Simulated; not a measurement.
# The 1T-PdS2 bilayer (AA) between two gates, part 3 of 3

Aim: screening and gap of the neutral 1T-PdS2 bilayer (AA) between oppositely charged gates.

Plane-wave DFT, r2SCAN-D4, built-in PAW.

So far, gap along the path (eV): step 3 (gated layer, displacement field 0) 0.535; step 4 (displacement field 0.905 V/nm) 0.535; step 5 (displacement field 1.81 V/nm) 0.533; step 6 (displacement field 2.71 V/nm) 0.531.

## (7) Gated layer, displacement field 3.62 V/nm

File input.yaml:

```yaml
crystal:
  lattice:
    - [3.5179296393, 0.0, 0.0]
    - [-1.7589648197, 3.0466164364, 0.0]
    - [0.0, 0.0, 45.0562805629]
  atoms:
    - { symbol: S, position: [0.6666666667, 0.3333333333, 0.4150364781] }
    - { symbol: Pd, position: [0.0, 0.0, 0.4429577173] }
    - { symbol: S, position: [0.3333333333, 0.6666666667, 0.4705054664] }
    - { symbol: S, position: [0.6666666667, 0.3333333333, 0.5294945336] }
    - { symbol: Pd, position: [0.0, 0.0, 0.5570422827] }
    - { symbol: S, position: [0.3333333333, 0.6666666667, 0.5849635219] }
  periodic: [true, true, false]
  symmetry: { detect: true }
kpoints:
  mp_grid: { grid: [24, 24, 1] }
  band_path:
    path: [[0, 0, 0], [0.5, 0, 0], [0.33333333, 0.33333333, 0], [0, 0, 0]]
    npoints: 16
hamiltonian:
  xc: r2scan
  dispersion: d4
scf:
  occupations: { method: fermi_dirac, width: 0.02585 }
  convergence: { dr2_threshold: 1.0e-10 }
output:
  forces: true
  eigenvalues: true
  dos: { projected: true, e_range: [-3, 3], de: 0.01 }
  write_potential: true
  write_density: true
  volumetric_format: npy
  elf: true
external_charges:
  - { charge: 0, barrier: 10, axis: 3, height: 28.856, sigma: 0.25 }
  - { charge: -0.021436, axis: 3, height: 30.356, sigma: 0.33 }
  - { charge: 0, barrier: 10, axis: 3, height: 16.2, sigma: 0.25 }
  - { charge: 0.021436, axis: 3, height: 14.7, sigma: 0.33 }
```

The run is started by

```
$ dft run input.yaml --threads 4 --pin off --max-ram 12288MiB --backend cpu --events-out ev --progress --plain --runs-dir out
```

Numbers of over 12 decimals in the logs are rounded to 6 here.

Log:

```text
[...]
Crystal: 6 atoms, lattice volume = 482.903 Å³
Basis set: ecut = 500 eV, 12213 PW (Γ), exchange–correlation on 108×108×1440 points (64 copies of the dense FFT grid, shifted against one another)
Bands: 36, of which v1, the nominal top of the filled ones, is band 30 counted from 1 (29 counted from 0)
Symmetry: 6 space group operations
k-points: 61 of 576 (time reversal used)
[...]
--- Band table (eV; the first three rows and the last of 61) ---
  k-point 0: bands = [... 26 lower, -6.5742, -6.3858, -6.3858, -5.9556, -3.8431, -3.8431, -3.5797, -3.5797, ... 2 higher]
  k-point 1: bands = [... 26 lower, -6.5761, -6.4288, -6.3857, -5.8933, -3.9415, -3.8704, -3.6774, -3.6013, ... 2 higher]
  k-point 2: bands = [... 26 lower, -6.5868, -6.5235, -6.3908, -5.7974, -4.1873, -3.9431, -3.9402, -3.6595, ... 2 higher]
  k-point 60: bands = [... 26 lower, -7.8131, -7.8066, -7.4648, -7.4163, -5.0663, -5.0245, -4.3212, -4.3007, ... 2 higher]
[key lines of the parts left out:]
SCF converged after 19 iterations
Free energy (F): -17596.690960 eV
Fermi energy:    -5.497087 eV
```

Run time: 4 min. Hardware: 4 threads of Arm Neoverse N1, shared host; peak memory 2.2 GiB; 16 min of CPU time.

The gap, the smaller of path and mesh, is 0.529 eV.

## (8) Gated layer, displacement field -1.81 V/nm

Changes to input.yaml since step 7:

```diff
@@ -35,4 +35,4 @@
   - { charge: 0, barrier: 10, axis: 3, height: 28.856, sigma: 0.25 }
-  - { charge: -0.021436, axis: 3, height: 30.356, sigma: 0.33 }
+  - { charge: 0.010718, axis: 3, height: 30.356, sigma: 0.33 }
   - { charge: 0, barrier: 10, axis: 3, height: 16.2, sigma: 0.25 }
-  - { charge: 0.021436, axis: 3, height: 14.7, sigma: 0.33 }
+  - { charge: -0.010718, axis: 3, height: 14.7, sigma: 0.33 }
```

Log:

```text
[...]
Crystal: 6 atoms, lattice volume = 482.903 Å³
Basis set: ecut = 500 eV, 12213 PW (Γ), exchange–correlation on 108×108×1440 points (64 copies of the dense FFT grid, shifted against one another)
Bands: 36, of which v1, the nominal top of the filled ones, is band 30 counted from 1 (29 counted from 0)
Symmetry: 6 space group operations
k-points: 61 of 576 (time reversal used)
[...]
--- Band table (eV; the first three rows and the last of 61) ---
  k-point 0: bands = [... 26 lower, -6.5512, -6.4027, -6.4027, -5.9543, -3.8266, -3.8266, -3.5905, -3.5905, ... 2 higher]
  k-point 1: bands = [... 26 lower, -6.5533, -6.4438, -6.4024, -5.8920, -3.9250, -3.8542, -3.6882, -3.6117, ... 2 higher]
  k-point 2: bands = [... 26 lower, -6.5649, -6.5420, -6.4068, -5.7959, -4.1698, -3.9520, -3.9276, -3.6692, ... 2 higher]
  k-point 60: bands = [... 26 lower, -7.7999, -7.7960, -7.4591, -7.4342, -5.0482, -5.0271, -4.3181, -4.3077, ... 2 higher]
[key lines of the parts left out:]
SCF converged after 18 iterations
Free energy (F): -17596.708853 eV
Fermi energy:    -5.492822 eV
```

Wall time 3.8 min (4 threads); peak memory 2.2 GiB; 15 min of CPU time.

The gap, the smaller of path and mesh, is 0.533 eV.

## (9) The series together

This step: plane-wave DFT, r2SCAN-D4, built-in PAW; response to a displacement field between two gates.

The potential behind each gate is read from every run and counted from the uncharged case.

Numbers from this step:

```yaml
electrostatic_distance_between_the_gates: 6.524 Å
geometric_distance_between_the_gates: 15.66 Å
```

Electron's potential behind the upper gate less behind the lower, less the value without field. Step of the electron's potential energy between the gates against displacement field D/eps0:

| displacement field D/eps0 (V/nm) | step of the electron's potential energy between the gates (eV) |
| --- | --- |
| -1.81 | -1.18 |
| 0.00 | 0 |
| 0.90 | 0.590 |
| 1.81 | 1.18 |
| 2.71 | 1.77 |
| 3.62 | 2.36 |

The smaller of the gaps on the path and on the k-mesh, counted as 0 under 0.03 eV. Gap against displacement field D/eps0:

| displacement field D/eps0 (V/nm) | gap (eV) |
| --- | --- |
| -1.81 | 0.533 |
| 0.00 | 0.535 |
| 0.90 | 0.535 |
| 1.81 | 0.533 |
| 2.71 | 0.531 |
| 3.62 | 0.529 |

By hand: 3.62 V/nm over the 15.66 Å between the sheets would give 5.67 V in vacuum; the run has 2.36 V, as over 6.52 Å.

## (10) Varying the input

This step: plane-wave DFT, r2SCAN-D4, built-in PAW.

An input spoilt on purpose, to show how the run answers: it repeats the earlier run at 0.905 V/nm with basis.ecutwfc to 20 eV, and scf.max_iter set to 50.

input.yaml, the sections that differ from step 8:

```yaml
scf:
  occupations: { method: fermi_dirac, width: 0.02585 }
  convergence: { dr2_threshold: 1.0e-10 }
  max_iter: 50
output:
  forces: true
  eigenvalues: true
  write_potential: true
  write_density: true
  volumetric_format: npy
external_charges:
  - { charge: 0, barrier: 10, axis: 3, height: 28.856, sigma: 0.25 }
  - { charge: -0.005359, axis: 3, height: 30.356, sigma: 0.33 }
  - { charge: 0, barrier: 10, axis: 3, height: 16.2, sigma: 0.25 }
  - { charge: 0.005359, axis: 3, height: 14.7, sigma: 0.33 }
basis:
  ecutwfc: "20 eV"
# crystal, kpoints, hamiltonian: as in step 8
```

Log:

```text
Warning: basis.ecutwfc = 20 eV is below the records' recommended 500 eV, and the density's cutoff is lower with it unless basis.ecutrho_ratio is high enough to keep the records' density cutoff: compare with a run at a higher cutoff
Warning: basis.ecutrho_ratio = 44 (ecutrho = 880 eV), auto-derived: the least that external_charges[].sigma needs
basis.ecutrho_ratio = 44 (ecutrho = 880 eV), auto-derived: the least that external_charges[].sigma needs
[...]
Crystal: 6 atoms, lattice volume = 482.903 Å³
Basis set: ecut = 20 eV, 123 PW (Γ), exchange–correlation on 72×72×900 points (64 copies of the dense FFT grid, shifted against one another)
Bands: 36, of which v1, the nominal top of the filled ones, is band 30 counted from 1 (29 counted from 0)
Symmetry: 6 space group operations
k-points: 61 of 576 (time reversal used)
[...]
SCF iter   1: F=—  HF=-16245.584890 eV  |F-HF|=—  |Δ(HF+E_count)|=         —  Δρ=6.06e-1  dr2=9.10e3  dr2_τ=9.59e1  ethr=1.77e-3  ⟨swp⟩=1.0  Hψ=12030  notcnv=0
automatic band count: the SCF goes on with 42 bands, as 36 were too few: the levels above may hold too much charge
[...]
SCF iter   2: F=—  HF=-12210.278347 eV  |F-HF|=—  |Δ(HF+E_count)|=    4.04e3  Δρ=7.06e-2  dr2=5.49e3  dr2_τ=1.43e0  ethr=1.77e-3  ⟨swp⟩=13.0  Hψ=15111  notcnv=0  defer=352
[...]
SCF iter  14: F=-10139.091201 eV  HF=-10139.091201 eV  |F-HF|=1.46e-11  |Δ(HF+E_count)|=  2.00e-10  Δρ=5.03e-8  dr2=9.12e-11  dr2_τ=1.23e-13  ethr=1.00e-12  ⟨swp⟩=69.2  Hψ=58289  notcnv=0
the search or the solves at the SCF's close seem to have found levels that the self-consistency loop had missed (the run counts 6). By its estimate they hold under 1e-12 electrons; where the run keeps them, the occupations were computed again with them
SCF 1 converged in 14 iterations: F = -10139.091201 eV  dr2 = 9.12e-11
[...]
SCF converged after 14 iterations
Free energy (F): -10139.091201 eV
[...]
Internal energy: -10139.090446 eV  (E = F + TS)
E sigma→0 (E₀):  -10139.090823 eV
Entropy (-TS):   -0.000755 eV (-0.126 meV/atom)
Fermi energy:    -76.888937 eV
[...]
--- Forces (eV/Å), atoms and charges each counted from 1 ---
  atom   1  S      0.00000000    -0.00000000  -902.86711493
  atom   2  Pd    -0.00000000    -0.00000000 -1193.71709894
  atom   3  S     -0.00000000    -0.00000000   107.08103955
  atom   4  S      0.00000000     0.00000000  -107.03642623
  atom   5  Pd     0.00000000     0.00000000  1193.85758507
  atom   6  S     -0.00000000    -0.00000000   902.92041001
  external charge   1     0.00000000     0.00000000    31.19950824
  external charge   2     0.00000000     0.00000000    -0.10304044
  external charge   3     0.00000000     0.00000000   -31.23380527
  external charge   4     0.00000000     0.00000000    -0.10115351
  max |Σ_I F_I| component, the external charges' with the atoms': 9.64e-5 eV/Å
--- Band table (eV; the first three rows and the last of 61) ---
  k-point 0: bands = [... 26 lower, -213.3593, -211.7233, -211.7233, -211.3813, -211.3813, -209.0835, -155.4539, -101.8392, ... 8 higher]
  k-point 1: bands = [... 26 lower, -229.4363, -212.2167, -212.0375, -155.4952, -142.4590, -138.6850, -138.6784, -101.8118, ... 8 higher]
  k-point 2: bands = [... 26 lower, -230.4254, -229.0191, -202.0065, -155.4025, -142.5447, -142.1920, -101.7683, -98.6381, ... 8 higher]
  k-point 60: bands = [... 26 lower, -91.6292, -55.4900, -55.0744, -55.0739, -34.1066, -33.8815, -33.8813, -18.9550, ... 8 higher]
```

Elapsed: 10 s, on 4 threads; peak memory 0.63 GiB.

| quantity | this run | earlier run | difference |
| --- | --- | --- | --- |
| potential beyond the upper barrier and gate, less the barrier, from the Fermi level (eV) | 47.19 | 5.787 | 41 |

It moves by +41.4 eV.

The fault (a cutoff far too low) shows in the results, which are not taken further.

## (11) Varying the input

Another changed input: it repeats the earlier run at 0.905 V/nm with kpoints.mp_grid.grid from [24, 24, 1] to [8, 8, 1] and basis.ecutwfc to 58.8 Ry.

Changes to input.yaml since step 10:

```diff
@@ -15,3 +15,3 @@
 kpoints:
-  mp_grid: { grid: [24, 24, 1] }
+  mp_grid: { grid: [8, 8, 1] }
   band_path:
@@ -25,3 +25,2 @@
   convergence: { dr2_threshold: 1.0e-10 }
-  max_iter: 50
 output:
@@ -38,2 +37,2 @@
 basis:
-  ecutwfc: "20 eV"
+  ecutwfc: "58.8 Ry"
```

Log:

```text
[...]
Crystal: 6 atoms, lattice volume = 482.903 Å³
Basis set: ecut = 800.014756 eV, 24729 PW (Γ), exchange–correlation on 144×144×1728 points (64 copies of the dense FFT grid, shifted against one another)
Bands: 36, of which v1, the nominal top of the filled ones, is band 30 counted from 1 (29 counted from 0)
Symmetry: 6 space group operations
k-points: 10 of 64 (time reversal used)
[...]
SCF iter   1: F=—  HF=-17596.670022 eV  |F-HF|=—  |Δ(HF+E_count)|=         —  Δρ=5.12e-3  dr2=6.15e-1  dr2_τ=1.21e-1  ethr=1.77e-3  ⟨swp⟩=21.5  Hψ=3583  notcnv=0
[...]
SCF iter  17: F=-17596.725136 eV  HF=-17596.725136 eV  |F-HF|=3.49e-10  |Δ(HF+E_count)|=  2.55e-10  Δρ=8.62e-8  dr2=7.03e-11  dr2_τ=3.87e-12  ethr=1.00e-12  ⟨swp⟩=21.6  Hψ=3730  notcnv=0
SCF 1 converged in 17 iterations: F = -17596.725136 eV  dr2 = 7.03e-11
[...]
SCF converged after 17 iterations
Free energy (F): -17596.725136 eV
[...]
Internal energy: -17596.725133 eV  (E = F + TS)
E sigma→0 (E₀):  -17596.725135 eV
Entropy (-TS):   -0.000003 eV (-0.000 meV/atom)
Fermi energy:    -5.506533 eV
[...]
--- Forces (eV/Å), atoms and charges each counted from 1 ---
  atom   1  S      0.00000000     0.00000000     0.08600310
  atom   2  Pd    -0.00000000     0.00000000     0.00401945
  atom   3  S     -0.00000000     0.00000000    -0.00410036
  atom   4  S      0.00000000     0.00000000     0.00669040
  atom   5  Pd     0.00000000    -0.00000000    -0.00059431
  atom   6  S     -0.00000000     0.00000000    -0.08768973
  external charge   1     0.00000000     0.00000000     0.09351956
  external charge   2     0.00000000     0.00000000    -0.00024282
  external charge   3     0.00000000     0.00000000    -0.09784909
  external charge   4     0.00000000     0.00000000     0.00024200
  max |Σ_I F_I| component, the external charges' with the atoms': 1.80e-6 eV/Å
--- Band table (eV; the first three rows and the last of 10) ---
  k-point 0: bands = [... 26 lower, -6.5410, -6.4043, -6.4043, -5.9498, -3.8200, -3.8200, -3.5912, -3.5912, ... 2 higher]
  k-point 1: bands = [... 26 lower, -6.6364, -6.5901, -6.4313, -5.7817, -4.4327, -4.3162, -4.0173, -3.7458, ... 2 higher]
  k-point 2: bands = [... 26 lower, -6.9904, -6.9711, -6.7787, -6.3298, -5.2292, -4.4886, -4.2081, -3.8817, ... 2 higher]
  k-point 9: bands = [... 26 lower, -7.8282, -7.7909, -7.5161, -7.2672, -5.0362, -4.8304, -4.4658, -4.1141, ... 2 higher]
```

Wall time 2.4 min (4 threads); peak memory 3.4 GiB.

| quantity | this run | earlier run | difference |
| --- | --- | --- | --- |
| gap along the path (eV) | 0.5328 | 0.5347 | -0.0020 |
| smallest direct gap along the path (eV) | 1.089 | 1.090 | -0.0013 |
| potential beyond the upper barrier and gate, less the barrier, from the Fermi level (eV) | 5.802 | 5.787 | 0.015 |

What moves beyond 0.01 in its unit (for the dipole 0.5 % and 5e-5 e·Å): potential beyond the upper barrier and gate, less the barrier, from the Fermi level (+0.0153 eV).

The change shows in the results, which are not taken further.

## (12) What came out

```json
{
 "gap with uncharged gates": "0.535 eV",
 "electrostatic distance between the gates": "6.52 Å",
 "geometric distance between the gates": "15.7 Å",
 "gap at 3.62 V/nm": "0.529 eV"
}
```

**Reading.** The gap goes from 0.54 to 0.53 eV at 3.6 V/nm. The layers screen the field: the voltage is that of a vacuum gap 9.1 Å narrower than the real distance. The gates are charged sheets behind model barriers, not atoms. Gaps are the smaller of those on the path and on the mesh; band edges between these points would make them smaller still. Spin-orbit coupling is left out, which matters for the bands of elements this heavy.

[Logs are printed without paths, hosts, clocks, repeated set-up lines and the standing remarks that a program may print on its own settings, such as how far it seeks lower states.]

[Hosts, paths, dates, database ids (printed as entryN), source tags and the programs' standing remarks are cut or masked in the printed files.]

[Maps of the electrostatic potential energy from the program leave out the sawtooth potential of an applied field or a dipole correction, so their vacuum need not be flat; planar profiles and work functions include it.]
